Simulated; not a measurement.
# A breaking trace: H2, between Ni (111) faces with pyramids, part 6 of 7

When does the contact break, and what does it conduct before?

DFT PBE, plane waves, PAW; relaxation of a junction, electrodes held but for their tips (the session's first sound run).

So far, conductance of the junction (G₀): step 3 (transmission between the leads, displacement 0 Å) 0.843; step 5 (other starting moments, displacement 0.3 Å) 0.791; step 7 (other starting moments, displacement 0.6 Å) 0.671; step 9 (other starting moments, displacement 0.9 Å) 0.488.

## (11) Transmission between the leads, displacement 1.3 Å

This step: DFT PBE, plane waves, PAW; transmission of a junction between electrodes.

The transmission is computed for this geometry in the same way.

File input.yaml:

```yaml
crystal:
  lattice:
    - [7.4670476093, 0.0, 0.0]
    - [3.7335238047, 6.4666529209, 0.0]
    - [0.0, 0.0, 23.2559383153]
  atoms:
    - { symbol: Ni, position: [0.722222222, 0.722222222, -2.0e-10], spin: 0.67 }
    - { symbol: Ni, position: [0.722222222, 0.055555556, -2.0e-10], spin: 0.67 }
    - { symbol: Ni, position: [0.722222222, 0.388888889, -2.0e-10], spin: 0.67 }
    - { symbol: Ni, position: [0.055555556, 0.722222222, -2.0e-10], spin: 0.67 }
    - { symbol: Ni, position: [0.0555555557, 0.0555555557, -2.0e-10], spin: 0.67 }
    - { symbol: Ni, position: [0.0555555557, 0.3888888887, -2.0e-10], spin: 0.67 }
    - { symbol: Ni, position: [0.388888889, 0.722222222, -2.0e-10], spin: 0.67 }
    - { symbol: Ni, position: [0.3888888887, 0.0555555557, -2.0e-10], spin: 0.67 }
    - { symbol: Ni, position: [0.388888889, 0.388888889, -2.0e-10], spin: 0.67 }
    - { symbol: Ni, position: [0.8333333333, 0.8333333333, 0.0873872688], spin: 0.67 }
    - { symbol: Ni, position: [0.833333333, 0.166666667, 0.0873872688], spin: 0.67 }
    - { symbol: Ni, position: [0.833333333, 0.5, 0.0873872688], spin: 0.67 }
    - { symbol: Ni, position: [0.166666667, 0.833333333, 0.0873872688], spin: 0.67 }
    - { symbol: Ni, position: [0.1666666667, 0.1666666667, 0.0873872688], spin: 0.67 }
    - { symbol: Ni, position: [0.166666667, 0.5, 0.0873872688], spin: 0.67 }
    - { symbol: Ni, position: [0.5, 0.833333333, 0.0873872688], spin: 0.67 }
    - { symbol: Ni, position: [0.5, 0.166666667, 0.0873872688], spin: 0.67 }
    - { symbol: Ni, position: [0.5, 0.5, 0.0873872688], spin: 0.67 }
    - { symbol: Ni, position: [0.9444444443, 0.9444444443, 0.1747745383], spin: 0.67 }
    - { symbol: Ni, position: [0.944444444, 0.277777778, 0.1747745383], spin: 0.67 }
    - { symbol: Ni, position: [0.9444444443, 0.6111111113, 0.1747745383], spin: 0.67 }
    - { symbol: Ni, position: [0.277777778, 0.944444444, 0.1747745383], spin: 0.67 }
    - { symbol: Ni, position: [0.277777778, 0.277777778, 0.1747745383], spin: 0.67 }
    - { symbol: Ni, position: [0.277777778, 0.611111111, 0.1747745383], spin: 0.67 }
    - { symbol: Ni, position: [0.6111111113, 0.9444444443, 0.1747745383], spin: 0.67 }
    - { symbol: Ni, position: [0.611111111, 0.277777778, 0.1747745383], spin: 0.67 }
    - { symbol: Ni, position: [0.611111111, 0.611111111, 0.1747745383], spin: 0.67 }
    - { symbol: Ni, position: [0.3931591434, 0.3931591434, 0.2575772903], spin: 0.9 }
    - { symbol: Ni, position: [0.7136817133, 0.3931591434, 0.2575772903], spin: 0.9 }
    - { symbol: Ni, position: [0.3931591434, 0.7136817133, 0.2575772903], spin: 0.9 }
    - { symbol: Ni, position: [0.5, 0.5, 0.3380282529], spin: 0.81 }
    - { symbol: H, position: [0.5, 0.5, 0.4395411353] }
    - { symbol: H, position: [0.5, 0.5, 0.4730715954] }
    - { symbol: Ni, position: [0.5, 0.5, 0.5745844778], spin: 0.81 }
    - { symbol: Ni, position: [0.6068408566, 0.6068408566, 0.6550354404], spin: 0.9 }
    - { symbol: Ni, position: [0.2863182867, 0.6068408566, 0.6550354404], spin: 0.9 }
    - { symbol: Ni, position: [0.6068408566, 0.2863182867, 0.6550354404], spin: 0.9 }
    - { symbol: Ni, position: [0.388888889, 0.388888889, 0.7378381923], spin: 0.67 }
    - { symbol: Ni, position: [0.388888889, 0.722222222, 0.7378381923], spin: 0.67 }
    - { symbol: Ni, position: [0.3888888887, 0.0555555557, 0.7378381923], spin: 0.67 }
    - { symbol: Ni, position: [0.722222222, 0.388888889, 0.7378381923], spin: 0.67 }
    - { symbol: Ni, position: [0.722222222, 0.722222222, 0.7378381923], spin: 0.67 }
    - { symbol: Ni, position: [0.722222222, 0.055555556, 0.7378381923], spin: 0.67 }
    - { symbol: Ni, position: [0.0555555557, 0.3888888887, 0.7378381923], spin: 0.67 }
    - { symbol: Ni, position: [0.055555556, 0.722222222, 0.7378381923], spin: 0.67 }
    - { symbol: Ni, position: [0.0555555557, 0.0555555557, 0.7378381923], spin: 0.67 }
    - { symbol: Ni, position: [0.5, 0.5, 0.8252254618], spin: 0.67 }
    - { symbol: Ni, position: [0.5, 0.833333333, 0.8252254618], spin: 0.67 }
    - { symbol: Ni, position: [0.5, 0.166666667, 0.8252254618], spin: 0.67 }
    - { symbol: Ni, position: [0.833333333, 0.5, 0.8252254618], spin: 0.67 }
    - { symbol: Ni, position: [0.8333333333, 0.8333333333, 0.8252254618], spin: 0.67 }
    - { symbol: Ni, position: [0.833333333, 0.166666667, 0.8252254618], spin: 0.67 }
    - { symbol: Ni, position: [0.166666667, 0.5, 0.8252254618], spin: 0.67 }
    - { symbol: Ni, position: [0.166666667, 0.833333333, 0.8252254618], spin: 0.67 }
    - { symbol: Ni, position: [0.1666666667, 0.1666666667, 0.8252254618], spin: 0.67 }
    - { symbol: Ni, position: [0.611111111, 0.611111111, 0.9126127308], spin: 0.67 }
    - { symbol: Ni, position: [0.6111111113, 0.9444444443, 0.9126127308], spin: 0.67 }
    - { symbol: Ni, position: [0.611111111, 0.277777778, 0.9126127308], spin: 0.67 }
    - { symbol: Ni, position: [0.9444444443, 0.6111111113, 0.9126127308], spin: 0.67 }
    - { symbol: Ni, position: [0.9444444443, 0.9444444443, 0.9126127308], spin: 0.67 }
    - { symbol: Ni, position: [0.944444444, 0.277777778, 0.9126127308], spin: 0.67 }
    - { symbol: Ni, position: [0.277777778, 0.611111111, 0.9126127308], spin: 0.67 }
    - { symbol: Ni, position: [0.277777778, 0.944444444, 0.9126127308], spin: 0.67 }
    - { symbol: Ni, position: [0.277777778, 0.277777778, 0.9126127308], spin: 0.67 }
magnetization:
  spin_polarized: true
kpoints:
  mp_grid: { grid: [4, 4, 1] }
scf:
  occupations: { method: fermi_dirac, width: 0.1 }
hamiltonian:
  xc: pbe
output:
  transmission:
    leads: [[55, 0]]
    e_range: [-0.42, 0.42]
    de: 0.035
    kmesh: [4, 4]
  write_potential: true
  write_density: true
  volumetric_format: npy
```

Run with:

```console
$ dft run input.yaml --threads 16 --pin off --max-ram 61440MiB --backend cuda --events-out ev --progress --plain --runs-dir out --max-vram 78GiB
```

Numbers of over 12 decimals in the logs are rounded to 6 here.

Output:

```text
[...]
Crystal: 64 atoms, lattice volume = 1122.955 Å³
Basis set: ecut = 420 eV, 21941 PW (Γ)
Bands: 697, of which v1, the nominal top of the filled ones, is band 559 counted from 1 (558 counted from 0)
Symmetry: 12 space group operations
[...]
k-points: 4 of 16
[...]
Starting moments: Σ|m| = 43.2 μB on 62 of 64 sites
[...]
SCF converged after 37 iterations
[...]
--- Transmission ---
  basis      : 421 plane waves across, 34 finite elements along
  points     : 4, standing for a mesh of 4 x 4
  on the GPU : 4 up, 4 down of these points
[...]
filled         : 5.3 meV under the level at which it is neutral
    channels       : 5.812500e0 up, 1.400000e1 down
[...]
junction   : crystal 0 to crystal 0, -0.33 to 20.90 Å
    transmission   : 2.232209e-1 up, 2.850744e-1 down
[...]
resistance     : 2.3307e-2 Ω µm² beyond half of each lead's own
```

The job ended after 2.7 min (1 × NVIDIA GB200 with 16 threads of Arm Neoverse V2, shared host; peak memory 5.5 GiB; 18 min of CPU time).

The transmission by energy, zero at the Fermi level:

```
energy (eV)  spin up  spin down
     -0.420      0.2      0.117
     -0.385    0.185     0.0896
     -0.350    0.181     0.0615
     -0.315    0.187     0.0819
     -0.280    0.233      0.140
     -0.245    0.196      0.154
     -0.210    0.195      0.186
     -0.175    0.217      0.334
     -0.140    0.248      0.295
     -0.105    0.238      0.240
     -0.070    0.232      0.283
     -0.035    0.226      0.295
      0.000    0.223      0.285
      0.035    0.223      0.301
      0.070    0.225      0.299
      0.105    0.228      0.389
      0.140    0.232      0.479
      0.175    0.236      0.449
      0.210    0.241      0.468
      0.245    0.247      0.451
      0.280    0.252      0.426
      0.315    0.258      0.368
      0.350    0.264      0.326
      0.385    0.275      0.306
      0.420    0.285      0.297
```

The conductance is 0.260 G₀. The conductance is 0.53 times that of the last run that gave one. The lead's Hamiltonian steps by 18.8 meV, which the program lets pass, though it counts in the error estimate. The largest term of the program's error estimate is 81 %, from band edges of the leads and from resonances.

## (12) Relaxing the junction, displacement 1.8 Å

This step: DFT PBE, plane waves, PAW; relaxation of a junction, electrodes held but for their tips.

The electrodes are moved to a displacement of 1.8 Å, starting from the last relaxed geometry, with the added length put in thirds behind each tip atom and into one gap between the tips; the free atoms then relax.

The cell differs from the one that the last finished run ended in (c 23.256 → 23.756 Å).

File input.yaml:

```yaml
crystal:
  lattice:
    - [7.4670476093, 0.0, 0.0]
    - [3.7335238047, 6.4666529209, 0.0]
    - [0.0, 0.0, 23.7559383153]
  atoms:
    - { symbol: Ni, position: [0.722222222, 0.722222222, 0.0], spin: 0.66 }
    - { symbol: Ni, position: [0.722222222, 0.055555556, 0.0], spin: 0.66 }
    - { symbol: Ni, position: [0.722222222, 0.388888889, 0.0], spin: 0.66 }
    - { symbol: Ni, position: [0.055555556, 0.722222222, 0.0], spin: 0.66 }
    - { symbol: Ni, position: [0.055555556, 0.055555556, 0.0], spin: 0.64 }
    - { symbol: Ni, position: [0.055555556, 0.388888889, 0.0], spin: 0.64 }
    - { symbol: Ni, position: [0.388888889, 0.722222222, 0.0], spin: 0.66 }
    - { symbol: Ni, position: [0.388888889, 0.055555556, 0.0], spin: 0.64 }
    - { symbol: Ni, position: [0.388888889, 0.388888889, 0.0], spin: 0.66 }
    - { symbol: Ni, position: [0.833333333, 0.833333333, 0.085547997], spin: 0.68 }
    - { symbol: Ni, position: [0.833333333, 0.166666667, 0.085547997], spin: 0.67 }
    - { symbol: Ni, position: [0.833333333, 0.5, 0.085547997], spin: 0.67 }
    - { symbol: Ni, position: [0.166666667, 0.833333333, 0.085547997], spin: 0.67 }
    - { symbol: Ni, position: [0.166666667, 0.166666667, 0.085547997], spin: 0.63 }
    - { symbol: Ni, position: [0.166666667, 0.5, 0.085547997], spin: 0.67 }
    - { symbol: Ni, position: [0.5, 0.833333333, 0.085547997], spin: 0.67 }
    - { symbol: Ni, position: [0.5, 0.166666667, 0.085547997], spin: 0.67 }
    - { symbol: Ni, position: [0.5, 0.5, 0.085547997], spin: 0.68 }
    - { symbol: Ni, position: [0.944444444, 0.944444444, 0.171095994], spin: 0.73 }
    - { symbol: Ni, position: [0.944444444, 0.277777778, 0.171095994], spin: 0.67 }
    - { symbol: Ni, position: [0.944444444, 0.611111111, 0.171095994], spin: 0.73 }
    - { symbol: Ni, position: [0.277777778, 0.944444444, 0.171095994], spin: 0.67 }
    - { symbol: Ni, position: [0.277777778, 0.277777778, 0.171095994], spin: 0.67 }
    - { symbol: Ni, position: [0.277777778, 0.611111111, 0.171095994], spin: 0.69 }
    - { symbol: Ni, position: [0.611111111, 0.944444444, 0.171095994], spin: 0.73 }
    - { symbol: Ni, position: [0.611111111, 0.277777778, 0.171095994], spin: 0.69 }
    - { symbol: Ni, position: [0.611111111, 0.611111111, 0.171095994], spin: 0.69 }
    - { symbol: Ni, position: [0.393159143, 0.393159143, 0.252155966], spin: 0.9 }
    - { symbol: Ni, position: [0.713681713, 0.393159143, 0.252155966], spin: 0.9 }
    - { symbol: Ni, position: [0.393159143, 0.713681713, 0.252155966], spin: 0.9 }
    - { symbol: Ni, position: [0.5, 0.5, 0.337929437], spin: 0.81 }
    - { symbol: H, position: [0.5, 0.5, 0.43730574] }
    - { symbol: H, position: [0.5, 0.5, 0.477146262] }
    - { symbol: Ni, position: [0.5, 0.5, 0.576522566], spin: 0.81 }
    - { symbol: Ni, position: [0.606840857, 0.606840857, 0.662296037], spin: 0.9 }
    - { symbol: Ni, position: [0.286318287, 0.606840857, 0.662296037], spin: 0.9 }
    - { symbol: Ni, position: [0.606840857, 0.286318287, 0.662296037], spin: 0.9 }
    - { symbol: Ni, position: [0.388888889, 0.388888889, 0.743356009], spin: 0.69 }
    - { symbol: Ni, position: [0.388888889, 0.722222222, 0.743356009], spin: 0.69 }
    - { symbol: Ni, position: [0.388888889, 0.055555556, 0.743356009], spin: 0.73 }
    - { symbol: Ni, position: [0.722222222, 0.388888889, 0.743356009], spin: 0.69 }
    - { symbol: Ni, position: [0.722222222, 0.722222222, 0.743356009], spin: 0.67 }
    - { symbol: Ni, position: [0.722222222, 0.055555556, 0.743356009], spin: 0.67 }
    - { symbol: Ni, position: [0.055555556, 0.388888889, 0.743356009], spin: 0.73 }
    - { symbol: Ni, position: [0.055555556, 0.722222222, 0.743356009], spin: 0.67 }
    - { symbol: Ni, position: [0.055555556, 0.055555556, 0.743356009], spin: 0.73 }
    - { symbol: Ni, position: [0.5, 0.5, 0.828904006], spin: 0.68 }
    - { symbol: Ni, position: [0.5, 0.833333333, 0.828904006], spin: 0.67 }
    - { symbol: Ni, position: [0.5, 0.166666667, 0.828904006], spin: 0.67 }
    - { symbol: Ni, position: [0.833333333, 0.5, 0.828904006], spin: 0.67 }
    - { symbol: Ni, position: [0.833333333, 0.833333333, 0.828904006], spin: 0.63 }
    - { symbol: Ni, position: [0.833333333, 0.166666667, 0.828904006], spin: 0.67 }
    - { symbol: Ni, position: [0.166666667, 0.5, 0.828904006], spin: 0.67 }
    - { symbol: Ni, position: [0.166666667, 0.833333333, 0.828904006], spin: 0.67 }
    - { symbol: Ni, position: [0.166666667, 0.166666667, 0.828904006], spin: 0.68 }
    - { symbol: Ni, position: [0.611111111, 0.611111111, 0.914452003], spin: 0.66 }
    - { symbol: Ni, position: [0.611111111, 0.944444444, 0.914452003], spin: 0.64 }
    - { symbol: Ni, position: [0.611111111, 0.277777778, 0.914452003], spin: 0.66 }
    - { symbol: Ni, position: [0.944444444, 0.611111111, 0.914452003], spin: 0.64 }
    - { symbol: Ni, position: [0.944444444, 0.944444444, 0.914452003], spin: 0.64 }
    - { symbol: Ni, position: [0.944444444, 0.277777778, 0.914452003], spin: 0.66 }
    - { symbol: Ni, position: [0.277777778, 0.611111111, 0.914452003], spin: 0.66 }
    - { symbol: Ni, position: [0.277777778, 0.944444444, 0.914452003], spin: 0.66 }
    - { symbol: Ni, position: [0.277777778, 0.277777778, 0.914452003], spin: 0.66 }
magnetization:
  spin_polarized: true
kpoints:
  mp_grid: { grid: [2, 2, 1] }
scf:
  occupations: { method: fermi_dirac, width: 0.1 }
hamiltonian:
  xc: pbe
relax:
  constraints:
    - { sites: [0, 1, 2, 3, 4, 5, 6, 7, 8, 9, 10, 11, 12, 13, 14, 15, 16, 17, 18, 19, 20, 21, 22, 23, 24, 25, 26, 37, 38, 39, 40, 41, 42, 43, 44, 45, 46, 47, 48, 49, 50, 51, 52, 53, 54, 55, 56, 57, 58, 59, 60, 61, 62, 63] }
  f_tol: 0.05
  max_steps: 45
```

Output:

```text
[...]
Crystal: 64 atoms, lattice volume = 1147.098 Å³
Basis set: ecut = 420 eV, 22447 PW (Γ), exchange–correlation on 100×100×320 points (8 copies of the dense FFT grid, shifted against one another)
Bands: 697, of which v1, the nominal top of the filled ones, is band 559 counted from 1 (558 counted from 0)
Symmetry: 12 space group operations
[...]
k-points: 2 of 4
[...]
Starting moments: Σ|m| = 43.34 μB on 62 of 64 sites
[...]
- { symbol: Ni, position: [0.388889, 0.055556, -1.5624984921365492e-11] }
    - { symbol: Ni, position: [0.388889, 0.388888889, -1.5624984921365492e-11] }
    - { symbol: Ni, position: [0.833333, 0.833333, 0.085548] }
[...]
- { symbol: H, position: [0.5, 0.5, 0.441166] }
    - { symbol: H, position: [0.5, 0.5, 0.473286] }
[...]
- { symbol: Ni, position: [0.944444444, 0.277777778, 0.914452] }
    - { symbol: Ni, position: [0.277778, 0.611111, 0.914452] }
    - { symbol: Ni, position: [0.277778, 0.944444, 0.914452] }
    - { symbol: Ni, position: [0.277778, 0.277777778, 0.914452] }
[key lines of the parts left out:]
SCF converged after 22 iterations
```

Wall time 37 s (1 × NVIDIA GB200 with 16 threads); peak memory 2 GiB; 2.5 min of CPU time.

The largest force component on a free atom ends at 0.031 eV/Å, under the limit of 0.05. The apex atoms end 6.03 Å apart, and their nearest bridge atoms lie at 2.63 Å (Ni–H) and 2.63 Å (Ni–H).

## (13) The series together

Times are for 1 × NVIDIA GB200 with 16 threads of Arm Neoverse V2, shared host. Results by setting:

```
no.  displacement (Å)  energy at zero smearing less the lowest (eV)  time  memory (GiB)
  1                 0                                             0  32 s           1.8
  2               0.3                                       0.04578  27 s           1.9
  3               0.6                                        0.1489  36 s           1.9
  4               0.9                                        0.2506  49 s           1.9
  5               1.3                                        0.3441  39 s           1.9
  6               1.8                                        0.4057  37 s           2.0
```

(Part 6 of 7 ends here.)

[Logs are printed without paths, hosts, clocks, repeated set-up lines and the standing remarks that a program may print on its own settings, such as how far it seeks lower states.]

[Hosts, paths, dates, database ids (printed as entryN), source tags and the programs' standing remarks are cut or masked in the printed files.]
